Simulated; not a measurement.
# Simulated STM of Cu(100)-(3x1) missing row, part 4 of 4

Wanted: filled- and empty-state images of Cu(100)-(3x1) missing row.

Plane-wave DFT, PBE-D3(BJ), built-in PAW (the session's first sound run).

So far, work function, upper face (eV): step 2 (relaxing the slab, PBE D3(BJ)) 4.35; step 3 (band densities for the images, PBE D3(BJ)) 4.33; step 4 (another functional: hamiltonian.xc = "r2scan") 4.31; step 5 (another functional: hamiltonian.xc = "lda") 4.68.

## Step 6: Varying the input

This step: plane-wave DFT, PBE-D3(BJ), built-in PAW; Tersoff-Hamann images.

A run with a changed input: it repeats the earlier run that gave the images with kpoints.mp_grid.grid from [8, 24, 1] to [2, 6, 1]; its output block differs too.

File input.yaml:

```yaml
crystal:
  lattice:
    - [7.6579664403, 0.0, 0.0]
    - [0.0, 2.5526554801, 0.0]
    - [0.0, 0.0, 22.415]
  atoms:
    - { symbol: Cu, position: [0.1666666667, 0.5, 0.3792103502] }
    - { symbol: Cu, position: [0.5000000017, 0.5, 0.3792103502] }
    - { symbol: Cu, position: [0.8333333317, 0.5, 0.3792103502] }
    - { symbol: Cu, position: [1.7e-09, 0.0, 0.4597367834] }
    - { symbol: Cu, position: [0.3333333317, 0.0, 0.4597367834] }
    - { symbol: Cu, position: [0.6666666667, 0.0, 0.4597367834] }
    - { symbol: Cu, position: [0.1666666667, 0.5, 0.5376011847] }
    - { symbol: Cu, position: [0.505714127, 0.5, 0.5403148331] }
    - { symbol: Cu, position: [0.8276192063, 0.5, 0.5403148331] }
    - { symbol: Cu, position: [0.0029718964, 0.0, 0.6136786844] }
    - { symbol: Cu, position: [0.3303614369, 0.0, 0.6136786844] }
kpoints:
  mp_grid: { grid: [2, 6, 1] }
hamiltonian:
  xc: pbe
  dispersion: d3bj
scf:
  occupations: { method: fermi_dirac, width: 0.05 }
  convergence: { dr2_threshold: 1.0e-09 }
  n_extra_bands: 23
efield:
  axis: 3
  dipole_correction: true
  ramp_position: 0.97
  ramp_width: 0.06
output:
  band_densities: [{ e_range: [-1.0, 0] }, { e_range: [0, 1.0] }]
  write_potential: true
  write_density: true
  volumetric_format: npy
```

Command:

```console
dft run input.yaml --threads 4 --pin off --max-ram 12288MiB --backend cpu --events-out ev --progress --plain --runs-dir out
```

Numbers of over 12 decimals in the logs are rounded to 6 here.

The log of the run:

```text
[...]
Crystal: 11 atoms, lattice volume = 438.172 Å³
Basis set: ecut = 420 eV, 8611 PW (Γ)
Bands: 128, of which v1, the nominal top of the filled ones, is band 105 counted from 1 (104 counted from 0)
Symmetry: 4 space group operations
[...]
k-points: 8 of 12
[...]
SCF iter   1: F=—  HF=-72877.123996 eV  |F-HF|=—  |Δ(HF+E_count)|=         —  Δρ=1.76e-3  dr2=9.17e-2  ethr=1.77e-3  p=0.019 e·Å  D=7.86e-3 V/Å  ΔV_dip=-0.18 eV  dr2_dipole=1.55e-2  V_vac-E_F(+/−)=4.11/4.28 eV  ⟨swp⟩=7.9  Hψ=4536  notcnv=0  defer=69
[...]
SCF iter  12: F=-72877.130374 eV  HF=-72877.130374 eV  |F-HF|=2.43e-8  |Δ(HF+E_count)|=   9.31e-8  Δρ=6.30e-7  dr2=9.38e-10  ethr=1.00e-12  p=0.024 e·Å  D=9.77e-3 V/Å  ΔV_dip=-0.22 eV  dr2_dipole=2.71e-12  V_vac-E_F(+/−)=4.22/4.44 eV  ⟨swp⟩=15.4  Hψ=5388  notcnv=0
SCF 1 converged in 12 iterations: F = -72877.130374 eV  dr2 = 9.38e-10
[...]
SCF converged after 12 iterations
Free energy (F): -72877.130374 eV
[...]
Internal energy: -72877.104337 eV  (E = F + TS)
E sigma→0 (E₀):  -72877.117356 eV
Entropy (-TS):   -0.026037 eV (-2.367 meV/atom)
Fermi energy:    2.022489 eV
Dipole field:    D = 0.009765 V/Å  (p = 0.023646 e·Å, saw-weighted, corrected)
Work function:   Φ+ = 4.2173 eV   Φ− = 4.4362 eV
[...]
--- Band table (eV; the first three rows and the last of 8) ---
  k-point 0: bands = [... 101 lower, 0.3590, 0.3735, 0.4020, 0.4235, 0.4288, 1.5387, 1.8597, 2.2486, ... 19 higher]
  k-point 1: bands = [... 101 lower, 0.4122, 0.4249, 0.5334, 0.8906, 1.1801, 2.4743, 2.6217, 3.2438, ... 19 higher]
  k-point 2: bands = [... 101 lower, 0.7494, 0.7884, 1.6611, 2.2238, 2.7739, 4.1890, 4.4036, 5.2639, ... 19 higher]
  k-point 7: bands = [... 101 lower, 2.1554, 2.1977, 2.6818, 2.8782, 2.9756, 3.8228, 4.4683, 4.8127, ... 19 higher]
--- Band densities, each state counted as filled ---
  window                                       electrons  max residual (eV)  cut levels
  e_range: [-1, 0]                              3.000000             2.2e-6           0
  e_range: [0, 1]                               5.000000             3.2e-4           0
```

Run time: 19 s. Hardware: 4 threads of Arm Neoverse V1, shared host; peak memory 1.4 GiB; 73 s of CPU time.

| quantity | this run | earlier run | difference |
| --- | --- | --- | --- |
| work function, upper face (eV) | 4.217 | 4.329 | -0.11 |
| work function, lower face (eV) | 4.436 | 4.507 | -0.071 |
| dipole along the normal (e·Å) | 0.02365 | 0.01925 | 0.0044 |
| decay constant at -1 V (Å⁻¹) | 1.170 | 1.193 | -0.024 |
| corrugation at -1 V, setpoint from 3.5 Å (Å) | 0.7251 | 0.7823 | -0.057 |
| decay constant at +1 V (Å⁻¹) | 1.042 | 1.034 | 0.0082 |
| corrugation at +1 V, setpoint from 3.5 Å (Å) | 0.6512 | 0.7505 | -0.099 |

What moves beyond 0.01 in its unit (for the dipole 0.5 % and 5e-5 e·Å, for corrugations under 0.1 Å a tenth of their size): dipole along the normal (+0.0044 e·Å), work function, upper face (-0.112 eV), corrugation at +1 V, setpoint from 3.5 Å (-0.0993 Å), work function, lower face (-0.0713 eV) and corrugation at -1 V, setpoint from 3.5 Å (-0.0572 Å), among others.

The change shows in the results, which are not taken further.

## Step 7: The same run with other settings

Another changed input: it repeats the earlier run that gave the images with efield.dipole_correction from true to false and efield.amplitude to 0.05; its output block differs too.

Changes to input.yaml since step 6:

```diff
@@ -18,3 +18,3 @@
 kpoints:
-  mp_grid: { grid: [2, 6, 1] }
+  mp_grid: { grid: [8, 24, 1] }
 hamiltonian:
@@ -28,5 +28,6 @@
   axis: 3
-  dipole_correction: true
+  dipole_correction: false
   ramp_position: 0.97
   ramp_width: 0.06
+  amplitude: 0.05
 output:
```

The log of the run:

```text
[...]
Crystal: 11 atoms, lattice volume = 438.172 Å³
Basis set: ecut = 420 eV, 8611 PW (Γ)
Bands: 128, of which v1, the nominal top of the filled ones, is band 105 counted from 1 (104 counted from 0)
Symmetry: 4 space group operations
[...]
k-points: 65 of 192
[...]
SCF iter   1: F=—  HF=-72877.243901 eV  |F-HF|=—  |Δ(HF+E_count)|=         —  Δρ=2.98e-3  dr2=6.51e-1  ethr=1.77e-3  p=0.019 e·Å  V_vac-E_F(+/−)=4.89/3.89 eV  ⟨swp⟩=7.7  Hψ=36116  notcnv=0  defer=520
[...]
SCF iter  13: F=-72877.227375 eV  HF=-72877.227375 eV  |F-HF|=9.27e-9  |Δ(HF+E_count)|=   2.63e-8  Δρ=3.53e-7  dr2=3.02e-10  ethr=1.00e-12  p=0.099 e·Å  V_vac-E_F(+/−)=4.87/3.94 eV  ⟨swp⟩=15.5  Hψ=35478  notcnv=0
SCF 1 converged in 13 iterations: F = -72877.227375 eV  dr2 = 3.02e-10
[...]
SCF converged after 13 iterations
Free energy (F): -72877.227375 eV
[...]
Internal energy: -72877.198765 eV  (E = F + TS)
E sigma→0 (E₀):  -72877.213070 eV
Entropy (-TS):   -0.028610 eV (-2.601 meV/atom)
Fermi energy:    1.891645 eV
Dipole field:    D = 0.040932 V/Å  (p = 0.099117 e·Å, saw-weighted)
Work function:   not extracted (applied field tilts the vacuum); planar V_es + V_field profile in the machine report
[...]
--- Band table (eV; the first three rows and the last of 65) ---
  k-point 0: bands = [... 101 lower, 0.4202, 0.4247, 0.4390, 0.4857, 0.5188, 1.5499, 1.8996, 2.2851, ... 19 higher]
  k-point 1: bands = [... 101 lower, 0.4289, 0.4448, 0.4516, 0.4759, 0.5359, 1.6301, 1.9571, 2.3639, ... 19 higher]
  k-point 2: bands = [... 101 lower, 0.3921, 0.4120, 0.4674, 0.6084, 0.6816, 1.8414, 2.1179, 2.5803, ... 19 higher]
  k-point 64: bands = [... 101 lower, 2.2094, 2.2544, 2.7514, 2.9040, 2.9949, 3.8949, 4.5155, 4.8597, ... 19 higher]
--- Band densities, each state counted as filled ---
  window                                       electrons  max residual (eV)  cut levels
  e_range: [-1, 0]                              3.614583             2.9e-6           0
  e_range: [0, 1]                               3.677083             4.8e-4           0
```

It took 3 min on 4 threads; peak memory 3.8 GiB.

| quantity | this run | earlier run | difference |
| --- | --- | --- | --- |
| dipole along the normal (e·Å) | 0.09912 | 0.01925 | 0.080 |
| decay constant at -1 V (Å⁻¹) | 1.227 | 1.193 | 0.034 |
| corrugation at -1 V, setpoint from 3.5 Å (Å) | 0.7730 | 0.7823 | -0.0094 |
| decay constant at +1 V (Å⁻¹) | 1.074 | 1.034 | 0.040 |
| corrugation at +1 V, setpoint from 3.5 Å (Å) | 0.7338 | 0.7505 | -0.017 |

The applied field differs between the two, so the dipoles differ in any case.

With the dipole correction off, the periodic images add a field of their own to the typed one.

Besides the dipole, what moves beyond 0.01 in its unit (for the dipole 0.5 % and 5e-5 e·Å, for corrugations under 0.1 Å a tenth of their size): decay constant at +1 V (+0.0403 Å⁻¹), decay constant at -1 V (+0.0341 Å⁻¹) and corrugation at +1 V, setpoint from 3.5 Å (-0.0168 Å).

These numbers are not those of the isolated slab.

## Step 8: Outcome

```yaml
work_function: 4.33 eV
filled_states_sample_bias_minus_0p3_v_setpoint_the_mean_density_at_3p5_a: corrugation 0.89 Å, highest 1.3 Å off the nearest upper atom (Cu)
filled_states_sample_bias_minus_1_v_setpoint_the_mean_density_at_3p5_a: corrugation 0.78 Å, highest 1.3 Å off the nearest upper atom (Cu)
filled_states_sample_bias_minus_2_v_setpoint_the_mean_density_at_3p5_a: corrugation 0.80 Å, highest 1.3 Å off the nearest upper atom (Cu)
empty_states_sample_bias_plus_0p3_v_setpoint_the_mean_density_at_3p5_a: corrugation 0.66 Å, highest over Cu
empty_states_sample_bias_plus_1_v_setpoint_the_mean_density_at_3p5_a: corrugation 0.75 Å, highest 1.3 Å off the nearest upper atom (Cu)
empty_states_sample_bias_plus_2_v_setpoint_the_mean_density_at_3p5_a: corrugation 0.83 Å, highest 1.3 Å off the nearest upper atom (Cu)
```

In words: The bright spots lie over a site between the upper atoms in the filled states and over Cu or, by bias and height, over a site between the upper atoms in the empty states, with corrugations from 0.66 to 0.89 Å. Between 3 and 5 Å the density falls as exp(−2κz) with κ from 0.94 to 1.24 Å⁻¹, so the current drops by a factor of 6.5 to 12 per ångström. The Tersoff-Hamann model takes an s-wave tip and leaves out forces between tip and sample. The in-plane cell was held at the value typed in, not relaxed.

[Logs are printed without paths, hosts, clocks, repeated set-up lines and the standing remarks that a program may print on its own settings, such as how far it seeks lower states.]

[Hosts, paths, dates, database ids (printed as entryN), source tags and the programs' standing remarks are cut or masked in the printed files.]
